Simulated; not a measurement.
# Mo2NO2 MXene monolayer in a perpendicular field, part 2 of 2

Aim: how the Mo2NO2 MXene monolayer screens a field along its normal, and what the field does to its bands. A positive field points along +c.

Plane-wave DFT, PBE-D3(BJ), built-in PAW (set soft_1); PAW set soft_1.

So far. Step 2 (Relaxation): The lattice constant a goes from 2.953 to 3.142 Å.

## (3) Atoms held, field 0

A sawtooth potential applies the field, turning back in the middle of the vacuum. With the dipole correction the typed value is the field outside the slab. The induced dipole is small, so the SCF threshold is tight.

The cell differs from the one that the last finished run ended in (c 40.192 → 22.168 Å).

input.yaml

```yaml
crystal:
  lattice:
    - [3.1421613821, 0.0, 0.0]
    - [-1.5710806911, 2.7211915797, 0.0]
    - [0.0, 0.0, 22.167603577]
  atoms:
    - { symbol: O, position: [0.3333333333, 0.6666666667, 0.4059978774] }
    - { symbol: Mo, position: [0.6666666667, 0.3333333333, 0.452903636] }
    - { symbol: "N", position: [0.0, 0.0, 0.5] }
    - { symbol: Mo, position: [0.3333333333, 0.6666666667, 0.547096364] }
    - { symbol: O, position: [0.6666666667, 0.3333333333, 0.5940021226] }
kpoints:
  mp_grid: { grid: [18, 18, 1] }
  band_path:
    path: [[0, 0, 0], [0.5, 0, 0], [0.33333333, 0.33333333, 0], [0, 0, 0]]
    npoints: 16
hamiltonian:
  xc: pbe
  dispersion: d3bj
  pseudopotentials: { kind: paw, paw: { folder: soft_1 } }
scf:
  occupations: { method: fermi_dirac, width: 0.02585 }
  convergence: { dr2_threshold: 1.0e-10 }
efield:
  axis: 3
  dipole_correction: true
  ramp_position: 0.97
  ramp_width: 0.06
  amplitude: 0
output:
  dos: { projected: true, e_range: [-6, 5] }
  write_potential: true
  write_density: true
  volumetric_format: npy
  elf: true
```

On the command line:

```bash
dft run input.yaml --threads 2 --pin off --max-ram 3072MiB --backend cpu --events-out ev --progress --plain --runs-dir out
```

Numbers of over 12 decimals in the logs are rounded to 6 here.

Log:

```text
[...]
Crystal: 5 atoms, lattice volume = 189.542 Å³
Basis set: ecut = 420 eV, 3675 PW (Γ)
Bands: 28, of which v1, the nominal top of the filled ones, is band 23 counted from 1 (22 counted from 0)
Symmetry: 6 space group operations
k-points: 37 of 324 (time reversal used)
[...]
SCF iter   1: F=—  HF=-11441.212461 eV  |F-HF|=—  |Δ(HF+E_count)|=         —  Δρ=1.24e-1  dr2=3.43e1  ethr=3.10e-3  p=0.000 e·Å  D=8.89e-14 V/Å  ΔV_dip=-0.00 eV  dr2_dipole=2.95e-7  V_vac-E_F(+/−)=5.49/5.49 eV  ⟨swp⟩=9.6  Hψ=6070  notcnv=0
efield: sawtooth ramp at fractional position 0.9700 (set: `efield.ramp_position`, or a place that a band, a saddle search or an elastic batch's reference lends), width 0.0600; the density the first Hamiltonian is built on has a dipole p = 0.000 e·Å; the dipole correction subtracts the counter field D = 8.89e-14 V/Å, which shifts the + side's vacuum level by -0.00 eV against the − side's; the planar-averaged density in the ramp window peaks in size at 7.9e-8 e/Å³
[...]
SCF iter   2: F=—  HF=-11438.512165 eV  |F-HF|=—  |Δ(HF+E_count)|=    2.70e0  Δρ=1.54e-1  dr2=5.01e1  ethr=3.10e-3  p=0.000 e·Å  D=2.36e-4 V/Å  ΔV_dip=-0.01 eV  dr2_dipole=2.69e-5  V_vac-E_F(+/−)=5.94/5.95 eV  ⟨swp⟩=5.3  Hψ=3594  notcnv=0  defer=37
[...]
SCF iter  13: F=-11432.450084 eV  HF=-11432.450084 eV  |F-HF|=2.36e-11  |Δ(HF+E_count)|=  4.17e-10  Δρ=8.94e-8  dr2=1.32e-11  ethr=1.00e-12  p=0.000 e·Å  D=6.29e-10 V/Å  ΔV_dip=-0.00 eV  dr2_dipole=6.26e-14  V_vac-E_F(+/−)=6.10/6.10 eV  ⟨swp⟩=11.5  Hψ=3872  notcnv=0
SCF 1 converged in 13 iterations: F = -11432.450084 eV  dr2 = 1.32e-11
[...]
NSCF: frozen V_eff on 49 k-points
efield: sawtooth ramp at fractional position 0.9700 (kept from the solve that this one continues, or follows in the run), width 0.0600; the density the first Hamiltonian is built on has a dipole p = 0.000 e·Å; the dipole correction subtracts the counter field D = 6.29e-10 V/Å, which shifts the + side's vacuum level by -0.00 eV against the − side's; the planar-averaged density in the ramp window peaks in size at 1.1e-6 e/Å³
[...]
SCF converged after 13 iterations
Free energy (F): -11432.450084 eV
[...]
Internal energy: -11432.442260 eV  (E = F + TS)
E sigma→0 (E₀):  -11432.446172 eV
Entropy (-TS):   -0.007824 eV (-1.565 meV/atom)
Fermi energy:    0.088362 eV
Dipole field:    D = 0.000000 V/Å  (p = 0.000000 e·Å, saw-weighted, corrected)
Work function:   Φ+ = 6.0979 eV   Φ− = 6.0979 eV
Levels:          The Fermi level and band energies are counted from a zero that moves with the ramp; work functions are not
[...]
--- Band table (eV; the first three rows and the last of 37) ---
  k-point 0: bands = [... 19 lower, -2.9102, -2.4074, -2.4074, -0.2477, 0.8118, 0.8118, 1.6852, 2.6247, ... 1 higher]
  k-point 1: bands = [... 19 lower, -2.8339, -2.1214, -2.1008, -0.3446, 0.8363, 0.9279, 1.6988, 2.5681, ... 1 higher]
  k-point 2: bands = [... 19 lower, -2.7177, -1.8347, -1.6576, -0.4470, 0.9272, 1.1375, 1.7359, 2.4772, ... 1 higher]
  k-point 36: bands = [... 19 lower, -3.9764, -0.7601, -0.7601, -0.6167, 1.6319, 1.6319, 2.2577, 3.9178, ... 1 higher]
```

It took 21 s on 2 threads of Arm Neoverse V1, shared host; peak memory 0.51 GiB; 42 s of CPU time.

Numbers from this step:

| Property | Result |
| --- | --- |
| energy at zero smearing | -11432.4462 eV |
| work function, upper face | 6.098 eV |
| dipole along the normal | 3.63e-7 e·Å |

Running mean over a fixed 2.5 Å (it still follows the layers) of the planar mean; the ramp of the sawtooth is left out. The electron's electrostatic potential energy less the Fermi level by z:

z (Å), electron's electrostatic potential energy less the Fermi level (eV) and a bar from the least value:
```
        3        6.1 ##############################
        4        6.1 ##############################
        5        6.1 ##############################
        6        6.1 ##############################
        7        5.9 ##############################
        8        2.2 #########################
        9       -6.8 #############
       10      -13.6 ###
       11      -16.0 
       12      -14.1 ###
       13       -8.3 ##########
       14        1.0 #######################
       15        5.7 #############################
       16        6.1 ##############################
       17        6.1 ##############################
       18        6.1 ##############################
       19        6.1 ##############################
```

The density of states has structure finer than the step of the table below, so its rows give means over 0.25 eV, whole bins alone (the curve runs from -6 to 1.99 eV). Peaks (eV: height): -4.840: 8.51, -4.680: 9.55, -4.350: 14.3, -1.840: 10.1, 0.200: 10.8, 1.250: 13.6, 1.690: 14.9.

Density of states against energy, zero at the Fermi level; means over each step:

```
energy (eV)  density of states (states/eV a cell)
      -5.75                                  1.76
      -5.50                                  2.87
      -5.25                                  3.31
      -5.00                                  2.21
      -4.75                                  5.42
      -4.50                                  4.17
      -4.25                                  6.82
      -4.00                                  3.90
      -3.75                                  2.64
      -3.50                                  1.60
      -3.25                                  4.40
      -3.00                                 0.857
      -2.75                                 0.977
      -2.50                                0.0253
      -2.25                                 0.220
      -2.00                                  1.32
      -1.75                                  4.48
      -1.50                                  1.64
      -1.25                                  1.25
      -1.00                                  1.18
      -0.75                                  2.98
      -0.50                                  3.09
      -0.25                                  2.76
       0.00                                  2.84
       0.25                                  2.33
       0.50                                     0
       0.75                                 0.533
       1.00                                  1.07
       1.25                                  8.42
       1.50                                  6.62
       1.75                                  6.38
```

Projected DOS per atom over height of the atomic layer and energy from the Fermi level. Layers: O Mo N Mo O from below.

Values in states/eV, 22 rows by 5 columns, each cell a mean:
```
0.27 1.60 0.56 1.60 0.27
0.30 2.88 0.45 2.88 0.30
0.15 1.91 0.09 1.91 0.15
0.00 0.22 0.01 0.22 0.00
0.04 0.26 0.07 0.26 0.04
0.15 1.31 0.30 1.31 0.15
0.18 1.25 0.18 1.25 0.18
0.33 0.85 0.19 0.85 0.33
0.17 0.37 0.08 0.37 0.17
0.25 0.48 0.09 0.48 0.25
0.69 1.13 0.13 1.13 0.69
0.03 0.10 0.02 0.10 0.03
0.02 0.01 0.02 0.01 0.02
0.35 0.06 0.26 0.06 0.35
1.30 0.17 0.66 0.17 1.30
0.66 0.20 0.23 0.20 0.66
1.37 0.40 0.49 0.40 1.37
2.29 0.58 0.37 0.58 2.29
1.53 0.60 0.13 0.60 1.53
0.89 0.45 0.07 0.45 0.89
0.85 0.53 0.15 0.53 0.85
1.09 1.07 0.22 1.07 1.09
```
Columns: height of the atomic layer (Å) from 9 to 13.2; rows upwards: energy from the Fermi level (eV) from -5.96 to 1.96.

The electronic bands at the labelled points (eV, zero at the Fermi level):

```
  point  band 20  band 21  band 22  band 23  band 24  band 25  band 26  band 27
      Γ    -3.00    -2.50    -2.50    -0.34     0.72     0.72     1.60     2.54
halfway    -3.28    -1.81    -0.93    -0.04     1.24     1.44     1.73     2.48
      M    -3.14    -1.89    -0.16     0.06     1.12     1.28     1.57     3.17
halfway    -3.35    -1.47    -0.35    -0.29     1.24     1.52     1.83     3.19
      K    -4.06    -0.85    -0.85    -0.70     1.54     1.54     2.17     3.83
halfway    -3.26    -1.78    -0.88     0.18     1.31     1.50     1.58     2.45
      Γ    -3.00    -2.50    -2.50    -0.34     0.72     0.72     1.60     2.54
```

Electrostatic potential energy in the ca plane at fractional y = 0.333, with atoms of Mo and O within 0.2 Å of it. With pseudopotentials it is smooth inside the atoms' cores, unlike the true potential.

Ten even steps from '0' (-48 eV) to '9' (6 eV), each cell a mean:
```
99999999999999999999975224788787789999999999
99999999999999999999860000588884137999999999
99999999999999999999850000378872016999999999
99999999999999999999861000588884238999999999
99999999999999999999985335788778789999999999
99999999999999999999988778876567899999999999
99999999999999999999988888876457899999999999
99999999999999999999988777877667899999999999
```
Columns run along c (16.0 Å, from fractional 0.07 to 0.79 of the cell; values clipped at the 3rd and 97th percentile), rows up along a (3.1 Å). Atoms in or near the plane, at fractional coordinates: Mo at (0.45, 0.67), O at (0.59, 0.67).

Valence density in the ca plane at fractional y = 0.333, with atoms of Mo and O within 0.2 Å of it. It is the smooth field of the valence electrons, not physical close to the nuclei.

Ten steps, logarithmic in the rise over the least value, from '0' (0.0 e/Å³) to '9' (7.0 e/Å³), each cell a mean:
```
00000000000000001235676443345554200000000000
00000000000000000247998643347886310000000000
00000000000000000248999743347997410000000000
00000000000000000247998643346886310000000000
00000000000000001234665443344553100000000000
00000000000000002344334444554321000000000000
00000000000000002344333455554211000000000000
00000000000000001333444444444321000000000000
```
Columns run along c (16.0 Å, from fractional 0.12 to 0.84 of the cell), rows up along a (3.1 Å). Atoms in or near the plane, at fractional coordinates: Mo at (0.45, 0.67), O at (0.59, 0.67).

ELF in the ca plane at fractional y = 0.333, with atoms of Mo and O within 0.2 Å of it. It is the smooth field of the valence electrons, not physical close to the nuclei.

Ten even steps from '0' (0.00) to '9' (0.85), each cell a mean:
```
00000000000000001212564232125887520000000000
00000000000000000126877422148889842000000000
00000000000000000138758621168569952000000000
00000000000000000126887422148899841000000000
00000000000000001222453232124787420000000000
00000000000000024553112442232221100000000000
00000000000000125665213552342100000000000000
00000000000000013553112442221232100000000000
```
Columns run along c (16.0 Å, from fractional 0.12 to 0.84 of the cell), rows up along a (3.1 Å). Atoms in or near the plane, at fractional coordinates: Mo at (0.45, 0.67), O at (0.59, 0.67).

The work function of the upper face is 6.10 eV.

## (4) Atoms held, field 0.1 V/Å

input.yaml: that of step 3 with these lines changed.

```diff
@@ -26,7 +26,6 @@
   dipole_correction: true
-  ramp_position: 0.97
-  ramp_width: 0.06
-  amplitude: 0
+  ramp_position: 0.926
+  ramp_width: 0.148
+  amplitude: 0.1
 output:
-  dos: { projected: true, e_range: [-6, 5] }
   write_potential: true
@@ -34,2 +33 @@
   volumetric_format: npy
-  elf: true
```

Log:

```text
[...]
Crystal: 5 atoms, lattice volume = 189.542 Å³
Basis set: ecut = 420 eV, 3675 PW (Γ)
Bands: 28, of which v1, the nominal top of the filled ones, is band 23 counted from 1 (22 counted from 0)
Symmetry: 6 space group operations
k-points: 37 of 324 (time reversal used)
[...]
k-point 0: bands = [... 19 lower, -2.9104, -2.4076, -2.4076, -0.2479, 0.8116, 0.8116, 1.6849, 2.6245, ... 1 higher]
  k-point 1: bands = [... 19 lower, -2.8340, -2.1216, -2.1010, -0.3449, 0.8361, 0.9277, 1.6986, 2.5679, ... 1 higher]
  k-point 2: bands = [... 19 lower, -2.7179, -1.8349, -1.6578, -0.4472, 0.9270, 1.1373, 1.7356, 2.4769, ... 1 higher]
  k-point 36: bands = [... 19 lower, -3.9687, -0.7615, -0.7591, -0.6169, 1.6307, 1.6327, 2.2574, 3.9176, ... 1 higher]
[key lines of the parts left out:]
SCF converged after 13 iterations
Free energy (F): -11432.451309 eV
Fermi energy:    0.088130 eV
Dipole field:    D = 0.023381 V/Å  (p = 0.024491 e·Å, saw-weighted, corrected)
```

It took 21 s on 2 threads; peak memory 0.49 GiB.

The dipole is 0.0245 e·Å.

## (5) Single point, field -0.1 V/Å

input.yaml: that of step 4 with these lines changed.

```diff
@@ -28,3 +28,3 @@
   ramp_width: 0.148
-  amplitude: 0.1
+  amplitude: -0.1
 output:
```

Log:

```text
[...]
Crystal: 5 atoms, lattice volume = 189.542 Å³
Basis set: ecut = 420 eV, 3675 PW (Γ)
Bands: 28, of which v1, the nominal top of the filled ones, is band 23 counted from 1 (22 counted from 0)
Symmetry: 6 space group operations
k-points: 37 of 324 (time reversal used)
[...]
k-point 0: bands = [... 19 lower, -2.9104, -2.4076, -2.4076, -0.2479, 0.8116, 0.8116, 1.6850, 2.6245, ... 1 higher]
  k-point 1: bands = [... 19 lower, -2.8340, -2.1216, -2.1010, -0.3449, 0.8361, 0.9277, 1.6986, 2.5679, ... 1 higher]
  k-point 2: bands = [... 19 lower, -2.7179, -1.8349, -1.6578, -0.4472, 0.9270, 1.1373, 1.7356, 2.4769, ... 1 higher]
  k-point 36: bands = [... 19 lower, -3.9687, -0.7615, -0.7591, -0.6169, 1.6307, 1.6327, 2.2574, 3.9176, ... 1 higher]
[key lines of the parts left out:]
SCF converged after 14 iterations
Free energy (F): -11432.451309 eV
Fermi energy:    0.088133 eV
Dipole field:    D = -0.023382 V/Å  (p = -0.024492 e·Å, saw-weighted, corrected)
```

Run time: 21 s. Hardware: 2 threads; peak memory 0.49 GiB.

The dipole is -0.0245 e·Å.

## (6) Response, atoms held

This step: plane-wave DFT, PBE-D3(BJ), built-in PAW (set soft_1); response to a field along the normal, atoms held; PAW set soft_1.

The dipoles give the slope, and the difference of two potentials shows where the field is screened.

This step gave:

```
equivalent conductor thickness p/(ε₀AE) : 5.183 Å
distance between the outer atoms        : 4.168 Å
```

The dipole of the cell by applied field:

```
applied field (V/Å)  dipole of the cell (e·Å)
            -0.1000                   -0.0245
             0.0000                    3.6e-7
             0.1000                    0.0245
```

Local field over the applied field, running mean. From the potentials at -0.1 and 0.1 V/Å; running mean over 2.5 Å. Local field over applied field against z:

```
z (Å)  local field over applied field
  4.5                           1.000
  5.0                           0.999
  5.5                           0.998
  6.0                           0.993
  6.5                           0.976
  7.0                           0.926
  7.5                           0.820
  8.0                           0.670
  8.5                           0.493
  9.0                           0.319
  9.5                           0.172
 10.0                          0.0762
 10.5                          0.0292
 11.0                          0.0186
 11.5                          0.0230
 12.0                          0.0556
 12.5                           0.133
 13.0                           0.265
 13.5                           0.433
 14.0                           0.612
 14.5                           0.774
 15.0                           0.897
 15.5                           0.964
 16.0                           0.989
 16.5                           0.997
 17.0                           0.999
 17.5                           1.000
 18.0                           1.000
```

Electrons, planar mean, per unit field. The induced electron density by z:

z (Å), induced electron density (e/Å³ per V/Å) and a bar from the least value:
```
      4.5    0.00000 ###############
      5.0    0.00000 ###############
      5.5    0.00001 ###############
      6.0    0.00003 ###############
      6.5    0.00010 ###############
      7.0    0.00033 ################
      7.5    0.00102 ###################
      8.0    0.00262 ##########################
      8.5    0.00343 ##############################
      9.0    0.00199 ########################
      9.5    0.00073 ##################
     10.0    0.00053 #################
     10.5    0.00028 ################
     11.0    0.00011 ###############
     11.5   -0.00041 #############
     12.0   -0.00045 #############
     12.5   -0.00016 ##############
     13.0   -0.00226 ####
     13.5   -0.00268 ##
     14.0   -0.00323 
     14.5   -0.00145 ########
     15.0   -0.00049 ############
     15.5   -0.00015 ##############
     16.0   -0.00004 ##############
     16.5   -0.00001 ###############
     17.0    0.00000 ###############
     17.5    0.00000 ###############
     18.0    0.00000 ###############
```

By hand: between -0.1 and 0.1 V/Å the dipole changes by 0.04898 e·Å, a slope of 0.2449 e·Å²/V. A perfect conductor of thickness t has p = ε₀AEt, so t = 180.95 × 0.2449 / 8.550 = 5.18 Å (e/ε₀ = 180.95 V·Å, A in Å²).

The induced dipole is that of a conductor 5.18 Å thick.

## (7) What came out

```
gap without field                          : none
work function, upper face                  : 6.10 eV
equivalent conductor thickness, atoms held : 5.18 Å
```

What this shows: The induced dipole equals that of a perfect conductor 5.18 Å thick, while the outer atoms lie 4.17 Å apart. There is no gap over 0.03 eV, with or without the field. The first relaxation ran with spin and lost its moment, and the later runs have none; other magnetic states were not tried. Spin-orbit coupling is left out, which matters for the bands of elements this heavy. The MXene's terminations sit over the metal atoms of its far layer; the site over carbon or nitrogen, which some compounds prefer, was not run.

[Logs are printed without paths, hosts, clocks, repeated set-up lines and the standing remarks that a program may print on its own settings, such as how far it seeks lower states.]

[Hosts, paths, dates, database ids (printed as entryN), source tags and the programs' standing remarks are cut or masked in the printed files.]

[Maps of the electrostatic potential energy from the program leave out the sawtooth potential of an applied field or a dipole correction, so their vacuum need not be flat; planar profiles and work functions include it.]

[The density of states shown here was stored with 400 of the rows of the run's finer table, so its peaks can read low, often by over a quarter, or be missed, and its means over a window can be off by a tenth or more.]
